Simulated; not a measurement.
# What other settings do to the phonons of NaCl(001) slab, 2 layers

Wanted: the effect of changed and faulty phonon settings on NaCl(001) slab, 2 layers.

Main program and level: unnamed code; DFT PBEsol, scalar-relativistic, plane waves, PAW.

## (1) The structure

The cell holds 4 atoms: 2 Cl and 2 Na. Its edges and angles: a = 3.876 Å, b = 3.876 Å, c = 29.440 Å, α = 90.0°, β = 90.0°, γ = 90.0°. Vacuum lies along c.

Coordinates:

```cif
data_structure
_symmetry_space_group_name_H-M 'P 1'
_symmetry_Int_Tables_number 1
_cell_length_a 3.8760
_cell_length_b 3.8760
_cell_length_c 29.4400
_cell_angle_alpha 90.000
_cell_angle_beta 90.000
_cell_angle_gamma 90.000
_cell_volume 442.29
loop_
_atom_site_label
_atom_site_type_symbol
_atom_site_fract_x
_atom_site_fract_y
_atom_site_fract_z
_atom_site_occupancy
Cl1 Cl 0.50000 0.50000 0.21881 1
Cl2 Cl 0.00000 0.00000 0.31855 1
Na3 Na 0.00000 0.00000 0.22394 1
Na4 Na 0.50000 0.50000 0.31343 1
```

## (2) Modes at Γ

The cell comes from relaxations at this level that are not shown. The zone centre comes first: it holds the modes that light can see, as far as symmetry allows. The response to a homogeneous field gives the Born charges and the dielectric tensor.

Input file input.yaml:

```yaml
crystal:
  lattice:
    - [2.7407570883, 2.7407570883, 0.0]
    - [-2.7407570883, 2.7407570883, 0.0]
    - [0.0, 0.0, 29.44001984]
  atoms:
    - { symbol: Cl, position: [0.5, 0.5, 0.2188091505] }
    - { symbol: Cl, position: [0.0, 0.0, 0.3185546178] }
    - { symbol: Na, position: [0.0, 0.0, 0.2239366452] }
    - { symbol: Na, position: [0.5, 0.5, 0.3134271231] }
  periodic: [true, true, false]
kpoints:
  mp_grid: { grid: [8, 8, 1] }
hamiltonian:
  xc: pbesol
scf:
  occupations: { method: fixed }
output:
  eigenvalues: true
phonons:
  method: dfpt
  dielectric: true
```

Command:

```
> dft run input.yaml --threads 8 --pin off --max-ram 14336MiB --backend cpu --events-out ev --progress --plain --runs-dir out
```

Numbers of over 12 decimals in the logs are rounded to 6 here.

The program printed:

```text
Warning: phonons.dielectric: true without phonons.rigid_motions: the static dielectric tensor ε⁰ will be withheld (ε∞, Z* and the rows of modes are given); for a crystal or a slab, whose only rigid motions are the translations, set phonons.rigid_motions: translations
Warning: crystal.symmetry: narrowed to the stabiliser of the run's FFT grids — unitary ops 16 → 8. A phonons.method: dfpt run fills in the rows of the dynamical matrix that it does not solve by its symmetry operations, which is exact only for operations that map its FFT grids onto themselves: filled in by any other, the frequencies could depend on the order in which like atoms are typed, or, by more than the grids' own error, on where the crystal sits among the grids' points. Excluded: 8 operations. The run can therefore solve more perturbations, solve them on more k-points, or both, and cost more. [rest of the remark cut]
Engine: dft, aarch64-unknown-linux-gnu
Pseudopotentials: kind: paw
Pseudopotential: Cl, paw, valence charge 7, recommended cutoff 420 eV (normal), Cl.paw
Pseudopotential: Na, paw, valence charge 9, recommended cutoff 420 eV (normal), Na.paw
Functional definition: PBEsol
  exchange = pbesol_x
  correlation = pbesol_c
Crystal: 4 atoms, lattice volume = 442.292 Å³
Basis set: ecut = 420 eV, 8715 PW (Γ), exchange–correlation on 54×54×400 points (8 copies of the dense FFT grid, shifted against one another)
Bands: 20, of which v1, the nominal top of the filled ones, is band 16 counted from 1 (15 counted from 0)
Symmetry: 16 space group operations
k-points: 21 of 64 (irreducible under 2 space group operations, time reversal used)
Non-local potential: Cl, projectors of the file, l = 0: 2, l = 1: 2, l = 2: 2
Non-local potential: Na, projectors of the file, l = 0: 3, l = 1: 2, l = 2: 1
PAW form: soft (Blöchl's): semilocal exchange-correlation on the pseudo side does not see the compensation charge
PAW frozen core: Cl, regenerated for the run's functional, and the local potential with it (the file was generated under x = pbe(κ = 0.804, μ = 0.219515), c = pbe(β = 0.066725))
PAW frozen core: Na, regenerated for the run's functional, and the local potential with it (the file was generated under x = pbe(κ = 0.804, μ = 0.219515), c = pbe(β = 0.066725))
PAW one-centre angular grid: Cl, 110 points (default); XC on 64 Gauss nodes
PAW one-centre angular grid: Na, 110 points (default); XC on 64 Gauss nodes
Initial density: superposition of atomic densities (neutral atoms: chi_scale 0, normalization atom), corrected by the library's trained network
Initial wavefunctions: pseudopotential atomic-orbital guess
Functional: x = pbesol(κ = 0.804, μ = 0.123457), c = pbesol(β = 0.046)
SCF iter   1: F=—  HF=-5080.275616 eV  |F-HF|=—  |Δ(HF+E_count)|=         —  Δρ=1.56e-3  dr2=1.52e-2  ethr=1.77e-3  ⟨swp⟩=6.7  Hψ=2007  notcnv=0  defer=42
preconditioner: auto → Resta (q_TF=auto, 1.761 Å⁻¹)  ε∞=1.4  [insulator: Δε(μ)=5.154 eV  Ē_g=11.100 eV  n_scr=44 (ndim 8)  ℏωp=7.1 eV  f_vac=0.774  ε∞_Penn≈1.4  vacuum switching on, ρ_ref=8.9e-3 e/Å³]
SCF iter   2: F=—  HF=-5080.270226 eV  |F-HF|=—  |Δ(HF+E_count)|=   5.39e-3  Δρ=4.56e-4  dr2=7.41e-4  ethr=4.74e-5  ⟨swp⟩=4.1  Hψ=1111  notcnv=0  defer=43
SCF iter   3: F=—  HF=-5080.270317 eV  |F-HF|=—  |Δ(HF+E_count)|=   9.15e-5  Δρ=1.56e-4  dr2=8.54e-5  ethr=2.32e-6  ⟨swp⟩=3.7  Hψ=832  notcnv=0  defer=41
SCF iter   4: F=—  HF=-5080.270385 eV  |F-HF|=—  |Δ(HF+E_count)|=   6.78e-5  Δρ=3.50e-5  dr2=9.10e-6  ethr=2.67e-7  ⟨swp⟩=2.9  Hψ=647  notcnv=0  defer=41
SCF iter   5: F=—  HF=-5080.270388 eV  |F-HF|=—  |Δ(HF+E_count)|=   2.99e-6  Δρ=8.41e-6  dr2=2.33e-7  ethr=2.84e-8  ⟨swp⟩=2.9  Hψ=693  notcnv=0  defer=41
SCF iter   6: F=—  HF=-5080.270200 eV  |F-HF|=—  |Δ(HF+E_count)|=   1.88e-4  Δρ=2.59e-6  dr2=1.57e-8  ethr=7.29e-10  ⟨swp⟩=2.4  Hψ=774  notcnv=0  defer=41
SCF iter   7: F=—  HF=-5080.270200 eV  |F-HF|=—  |Δ(HF+E_count)|=   1.16e-7  Δρ=5.39e-7  dr2=6.36e-10  ethr=4.91e-11  ⟨swp⟩=2.5  Hψ=734  notcnv=0  defer=41
SCF iter   8: F=-5080.270200 eV  HF=-5080.270200 eV  |F-HF|=5.43e-10  |Δ(HF+E_count)|=   1.39e-8  Δρ=7.71e-8  dr2=2.14e-11  ethr=1.00e-12  ⟨swp⟩=20.4  Hψ=3947  notcnv=0
SCF 1 converged in 8 iterations: F = -5080.270200 eV  dr2 = 2.14e-11
  greatest PAW one-centre occupation: 0.999 electrons in one spin orbital (limit 2), on the Na atom at site 3 (counted from 0), in its partial waves of l = 0
DFPT response loops at Γ: preconditioner auto → none (the input reference at scf.mixing.eps_inf says where Resta's filter doesn't serve); β = 0.50; Broyden in place of MSR1
SCF converged after 8 iterations
Free energy (F): -5080.270200 eV
Harris-Foulkes:  -5080.270200 eV  (|F-HF|=5.43e-10)
Internal energy: -5080.270200 eV  (E = F + TS)
E sigma→0 (E₀):  -5080.270200 eV
Fermi energy:    -6.848311 eV
--- Per-component energies (eV) ---
  E_band       = -718.762850
  E_kinetic    = 565.044135
  E_local      = -38122.757144  (includes V_loc(G=0)·N_el)
  E_nonlocal   = 289.662834
  E_hartree    = 18482.664965
  E_xc         = -289.760118
  E_vxc        = -343.353818  (∫ρ·V_xc dr)
  E_paw        = -1790.648084  (= ΣΔE_a)
  E_vpaw       = -72.689109  (= ΣTr[D̂ρ^β])
  E_aug_tail   = 0.000151  (compensation charges beyond the density's cutoff)
  E_ewald      = 15785.256809
  E_core_change = 0.266252  (= ΣΔE_core)
  E_smearing   = -0.000000  (= −TS)
  E_closure    = 0.000000  (closes the sum)
  Σ components = -5080.270200   (vs F -5080.270200, Δ=0.00e0)
--- Band table (eV; the first three rows and the last of 21) ---
  k-point 0: bands = [... 12 lower, -7.1159, -7.1159, -6.8483, -6.8483, -1.6417 (-1.6417°), -0.7670 (-0.7675°), 0.1271, 0.3645]
  k-point 1: bands = [... 12 lower, -7.0993, -7.0749, -7.0154, -6.8512, -1.3497 (-1.3497°), -0.6172 (-0.6177°), 0.2947, 0.5401]
  k-point 2: bands = [... 12 lower, -7.4220, -7.0544, -7.0083, -6.8628, -0.6544 (-0.6544°), -0.2573 (-0.2576°), 0.7437, 0.9882]
  k-point 20: bands = [... 12 lower, -7.7479, -7.7479, -7.1628, -7.1628, 0.9470, 0.9470, 1.6933, 1.6933]
  ° read free of the cell's end (the report's vacuum.weakly_bound_levels)
--- Phonons (Γ-DFPT): 8 representative perturbations + reference, on 21 of 64 k-points (Σ response iterations 35) ---
  ASR residual: 5.174e-4 → 0.000e0 eV/Å²; symmetrization residual: 7.174e-6 eV/Å²
  The last average, over the group as it would stand without the narrowing to the FFT grids, took up to 3.517e-5 eV/Å² of the zone centre's force constants
  ASR residual per site (eV/Å²): 1.87e-4 1.88e-4 2.88e-4 5.17e-4
  Γ frequencies (cm⁻¹): 0.00 0.00 0.00 64.98 64.98 132.64 143.79 191.83 191.83 195.71 195.71 209.98
  ε∞ (high-frequency dielectric tensor):
        1.313378    -0.000000     0.000000
        0.000000     1.313378     0.000000
        0.000000     0.000000     1.127519
  α∞ (the layer's polarisability for a field applied outside it; Å, Gaussian; ε∞ is over the cell's 29.440 Å):
        0.734171    -0.000000     0.000000
        0.000000     0.734171     0.000000
        0.000000     0.000000     0.298746
  ε⁰ (static dielectric tensor): not given — the deck does not say what the cell's rigid motions are, and on a molecule in a box or a wire the rigid rotations would enter the sum over the modes at Γ. For a crystal or a slab, whose only rigid motions are the translations, set phonons.rigid_motions: translations.
  Born effective charges Z* (e; rows j = field, columns β = displacement):
    site 0:
        -1.12324    0.00000   -0.00000
         0.00000   -1.12324    0.00000
         0.00000    0.00000   -0.40105
    site 1:
        -1.12324    0.00000   -0.00000
         0.00000   -1.12324    0.00000
        -0.00000   -0.00000   -0.40105
    site 2:
         1.12324   -0.00000    0.00000
        -0.00000    1.12324   -0.00000
        -0.00000    0.00000    0.40105
    site 3:
         1.12324   -0.00000    0.00000
        -0.00000    1.12324   -0.00000
         0.00000    0.00000    0.40105
  Z* charge neutrality: 1.050e-5 e pre-enforcement
  k-mesh period / interband length: 31.0 Å / 1.26 Å = 24.65 at k = (0.0000, 0.0000, 0.0000), direct gap 5.207 eV — 14 or more, which is no proof of convergence; an axis of the mesh has one division: compare the results on two meshes, or along an axis of vacuum in a longer cell
  optical modes at Γ without the LO–TO term, one row a degenerate level:
      ω (cm⁻¹)  modes    IR ((D/Å)²/amu)
         64.98      2             0.0000
        132.64      1             0.0000
        143.79      1             0.0000
        191.83      2             8.3489
        195.71      2             0.0000
        209.98      1             0.5322
```

It took 34 s on 8 threads of Arm Neoverse V1, shared host; peak memory 1.4 GiB; 4 min of CPU time.

Numbers from this step:

| Property | Result |
| --- | --- |
| gap on the k-mesh | 5.207 eV |
| sum-rule residual before enforcement | 5.17e-4 eV/Å² |
| miss of the charge sum rule | 1.05e-5 e |
| point group | 4/mmm |
| area per atom | 3.756 Å² |
| highest optical mode at the zone centre (no LO-TO term) | 210.0 cm⁻¹ |
| lowest optical zone-centre mode | 64.98 cm⁻¹ |
| largest Born charge (third of the trace) | -0.8825 e |

Without the LO-TO term. Patterns of degenerate modes are one choice out of their space. The modes at Γ (shares of kinetic energy by element, %):

```
mode  frequency (cm⁻¹)  symmetry  Cl %  Na %
   1               0.0  acoustic    61    39
   2               0.0  acoustic    61    39
   3               0.0  acoustic    61    39
   4              65.0        Eg    60    40
   5              65.0        Eg    60    40
   6             132.6       A1g    98     2
   7             143.8       A1g     2    98
   8             191.8        Eu    39    61
   9             191.8        Eu    39    61
  10             195.7        Eg    40    60
  11             195.7        Eg    40    60
  12             210.0       A2u    39    61
```

Displacements in mode 5 (65.0 cm⁻¹), the largest set to 1:
```
Cl1  0.00 -0.99  0.00
Cl2  0.00  0.99  0.00
Na3  0.00 -1.00  0.00
Na4  0.00  1.00  0.00
```

Displacements in mode 12 (210.0 cm⁻¹), the largest set to 1:
```
Cl1  0.00  0.00 -0.65
Cl2  0.00  0.00 -0.65
Na3  0.00  0.00  1.00
Na4  0.00  0.00  1.00
```

Before it was imposed, the acoustic sum rule was missed by 5.2e-4 eV/Å² and the charge sum rule by 1.1e-5 e. Small misses are needed for a sound result but don't prove that mesh and cutoff are converged. The lowest optical mode is real, 65.0 cm⁻¹.

## (3) Phonons on a q mesh

Stability and thermal properties need the whole zone. Linear response on a 4×4×1 q mesh gives force constants as far as a supercell of that size would, and the tensors from the zone-centre run are typed in so that the long-range dipole term is interpolated apart.

input.yaml, the sections that differ from step 2:

```yaml
phonons:
  method: dfpt
  qmesh: [4, 4, 1]
  temperatures: { t_max: 1000, t_step: 50 }
  qpath:
    path: [[0.0, 0.0, 0.0], [0.0, 0.5, 0.0], [0.5, 0.5, 0.0], [0.0, 0.0, 0.0]]
    npoints: 10
  isolated: true
  non_analytic_term:
    high_frequency_dielectric_tensor: [[1.3134, 0.0, 0.0], [0.0, 1.3134, 0.0], [0.0, 0.0, 1.1275]]
    born_effective_charges:
      - { species: Cl, tensor: [[-1.1232, 0.0, 0.0], [0.0, -1.1232, 0.0], [0.0, 0.0, -0.4011]] }
      - { species: Cl, tensor: [[-1.1232, 0.0, 0.0], [0.0, -1.1232, 0.0], [0.0, 0.0, -0.4011]] }
      - { species: Na, tensor: [[1.1232, 0.0, 0.0], [0.0, 1.1232, 0.0], [0.0, 0.0, 0.4011]] }
      - { species: Na, tensor: [[1.1232, 0.0, 0.0], [0.0, 1.1232, 0.0], [0.0, 0.0, 0.4011]] }
    source: "zone-centre run at this cell"
# crystal, kpoints, hamiltonian, scf, output: as in step 2
```

The program printed:

```text
Warning: phonons: the dynamical matrix that this run interpolates holds no multipole term above the dipole-dipole one, and a site of this crystal is no centre of inversion, so its interpolated transverse optical and acoustic branches and sound speeds can stay off near Gamma, and the density of states and the thermodynamics with them. What a run solves at a wave vector of phonons.qpoints, Gamma apart, where the deck admits one, is free of this, and under fd what a larger phonons.supercell samples
[...]
Crystal: 4 atoms, lattice volume = 442.292 Å³
Basis set: ecut = 420 eV, 8715 PW (Γ), exchange–correlation on 54×54×400 points (8 copies of the dense FFT grid, shifted against one another)
Bands: 20, of which v1, the nominal top of the filled ones, is band 16 counted from 1 (15 counted from 0)
Symmetry: 16 space group operations
k-points: 15 of 64 (irreducible under 8 space group operations)
[...]
SCF iter   1: F=—  HF=-5080.276073 eV  |F-HF|=—  |Δ(HF+E_count)|=         —  Δρ=1.57e-3  dr2=1.54e-2  ethr=1.77e-3  ⟨swp⟩=6.5  Hψ=1462  notcnv=0  defer=30
[...]
SCF iter   9: F=-5080.270200 eV  HF=-5080.270200 eV  |F-HF|=5.18e-11  |Δ(HF+E_count)|=  5.62e-10  Δρ=5.93e-9  dr2=1.31e-13  ethr=1.00e-12  ⟨swp⟩=17.8  Hψ=2386  notcnv=0
SCF 1 converged in 9 iterations: F = -5080.270200 eV  dr2 = 1.31e-13
[...]
NSCF: frozen V_eff on 15 k-points
[...]
DFPT response loops at q = (0, 0, 0) (fractional): preconditioner auto → none (the input reference at scf.mixing.eps_inf says where Resta's filter doesn't serve); β = 0.50; Broyden in place of MSR1
[...]
SCF converged after 9 iterations
Free energy (F): -5080.270200 eV
[...]
Internal energy: -5080.270200 eV  (E = F + TS)
E sigma→0 (E₀):  -5080.270200 eV
Fermi energy:    -6.848314 eV
[...]
--- Band table (eV; the first three rows and the last of 15) ---
  k-point 0: bands = [... 12 lower, -7.1159, -7.1159, -6.8483, -6.8483, -1.6417 (-1.6417°), -0.7670 (-0.7675°), 0.1269, 0.3643]
  k-point 1: bands = [... 12 lower, -7.0993, -7.0749, -7.0154, -6.8512, -1.3497 (-1.3497°), -0.6173 (-0.6177°), 0.2945, 0.5399]
  k-point 2: bands = [... 12 lower, -7.4220, -7.0544, -7.0083, -6.8628, -0.6544 (-0.6544°), -0.2573 (-0.2576°), 0.7435, 0.9880]
  k-point 14: bands = [... 12 lower, -7.7479, -7.7479, -7.1628, -7.1628, 0.9470, 0.9470, 1.6933, 1.6933]
  ° read free of the cell's end (the report's vacuum.weakly_bound_levels)
--- Phonons (Γ-DFPT): 8 representative perturbations + reference (Σ response iterations 38) ---
  ASR residual: 6.704e-4 → 0.000e0 eV/Å²; symmetrization residual: 9.276e-6 eV/Å²
[...]
ASR residual per site (eV/Å²): 2.54e-4 1.49e-4 4.47e-4 6.70e-4
[...]
--- Phonons (arbitrary-q DFPT): 6 irreducible q on the 4×4×1 mesh ---
  q = [0.0000, 0.0000, 0.0000] (star 1, of the zone-centre solve; hermiticity 8.13e-6, symmetrization 8.90e-13, taken by the last average 1.69e-5): -0.00 -0.00 0.00 64.98 64.98 132.64 143.79 191.83 191.83 195.71 195.71 209.98
  q = [0.0000, 0.2500, 0.0000] (star 4, 8 solved perturbations in 416 linear systems a pass and spin channel, the states on 64 of 64 k-point pairs; hermiticity 2.21e-6, symmetrization 9.25e-9, taken by the last average 1.33e-5): 33.44 70.59 91.57 99.79 116.52 126.09 141.68 153.23 178.96 180.85 221.47 247.81
[...]
q = [0.2500, 0.2500, 0.0000] (star 4, 12 solved perturbations on 36 of 64 k-point pairs; hermiticity 2.00e-6, symmetrization 5.46e-9, taken by the last average 1.09e-5): 43.83 71.75 100.17 105.93 134.97 135.10 151.00 152.49 192.83 197.72 202.26 210.78
[...]
sum rule: each row above includes the acoustic sum rule's correction from the zone centre's row sums; it moved no ω² by more than (2.82 cm⁻¹)²
  mesh force constants: q→R imaginary residual 1.21e-18; ASR residual 6.704e-4 → 0.000e0 eV/Å²; symmetrization residual 8.882e-16 eV/Å²
  interpolated dispersion: 31 rows × 12 modes
  density of states and harmonic sums: on the 16×16×1 q-mesh, interpolated from the force constants of a 4×4×1 supercell (with the dipole–dipole term of supplied tensors)
  largest difference from the sums on the solved wave vectors: F 5.66e-2 eV, S 7.17e-5 and C_V 1.51e-5 eV/K
  zero-point energy: 0.104808 eV/cell   skipped modes (ω ≤ 0): 3   left out of the sums: 9.77e-4 of the cell's modes: C_V's classical limit lies that fraction below 3 k_B per atom; for a crystal, a wire or a layer, F and S can be off by more, and a phonons.interpolated_qmesh denser along its periods is the remedy for the sampling
```

The job ended after 4.8 min (8 threads; peak memory 2 GiB).

Numbers from this step:

| Property | Result |
| --- | --- |
| sum-rule residual before enforcement | 6.70e-4 eV/Å² |
| lowest frequency on the path | 0 cm⁻¹ |
| highest frequency on the path or at a solved wavevector | 248.9 cm⁻¹ |
| mean frequency | 141.1 cm⁻¹ |
| lowest mode on the q mesh (acoustic modes at Γ apart) | 33.44 cm⁻¹ |
| zero-point energy per atom | 26.2 meV |
| heat capacity at 300 K | 23.87 J/(mol atoms K) |
| vibrational entropy at 300 K | 37.71 J/(mol atoms K) |

Frequencies (cm⁻¹) solved at each irreducible wavevector; negative means imaginary. Frequencies by wavevector, by row:

```
q in reciprocal lattice units  star  mode 1  mode 2  mode 3  mode 4  mode 10  mode 11  mode 12
                        0 0 0     1       0       0       0      65    195.7    195.7      210
                     0 0.25 0     4    33.4    70.6    91.6    99.8    180.8    221.5    247.8
                     0 -0.5 0     2    77.2    77.2   122.3   122.3    174.7    220.1    220.1
                  0.25 0.25 0     4    43.8    71.8   100.2   105.9    197.7    202.3    210.8
                  0.25 -0.5 0     4    70.4    70.4   112.4   112.4    194.7      201      201
                  -0.5 -0.5 0     1    64.7    64.7    96.5    96.5    203.6    208.7    208.7
```

Symmetry leaves 6 wavevectors to solve. The lowest mode among them, the acoustic zeros apart, lies at q = (0, 0.25, 0) and is real, 33.4 cm⁻¹.

(Part 1 of 2 ends here.)

[Logs are printed without paths, hosts, clocks, repeated set-up lines and the standing remarks that a program may print on its own settings, such as how far it seeks lower states.]

[Hosts, paths, dates, database ids (printed as entryN), source tags and the programs' standing remarks are cut or masked in the printed files.]
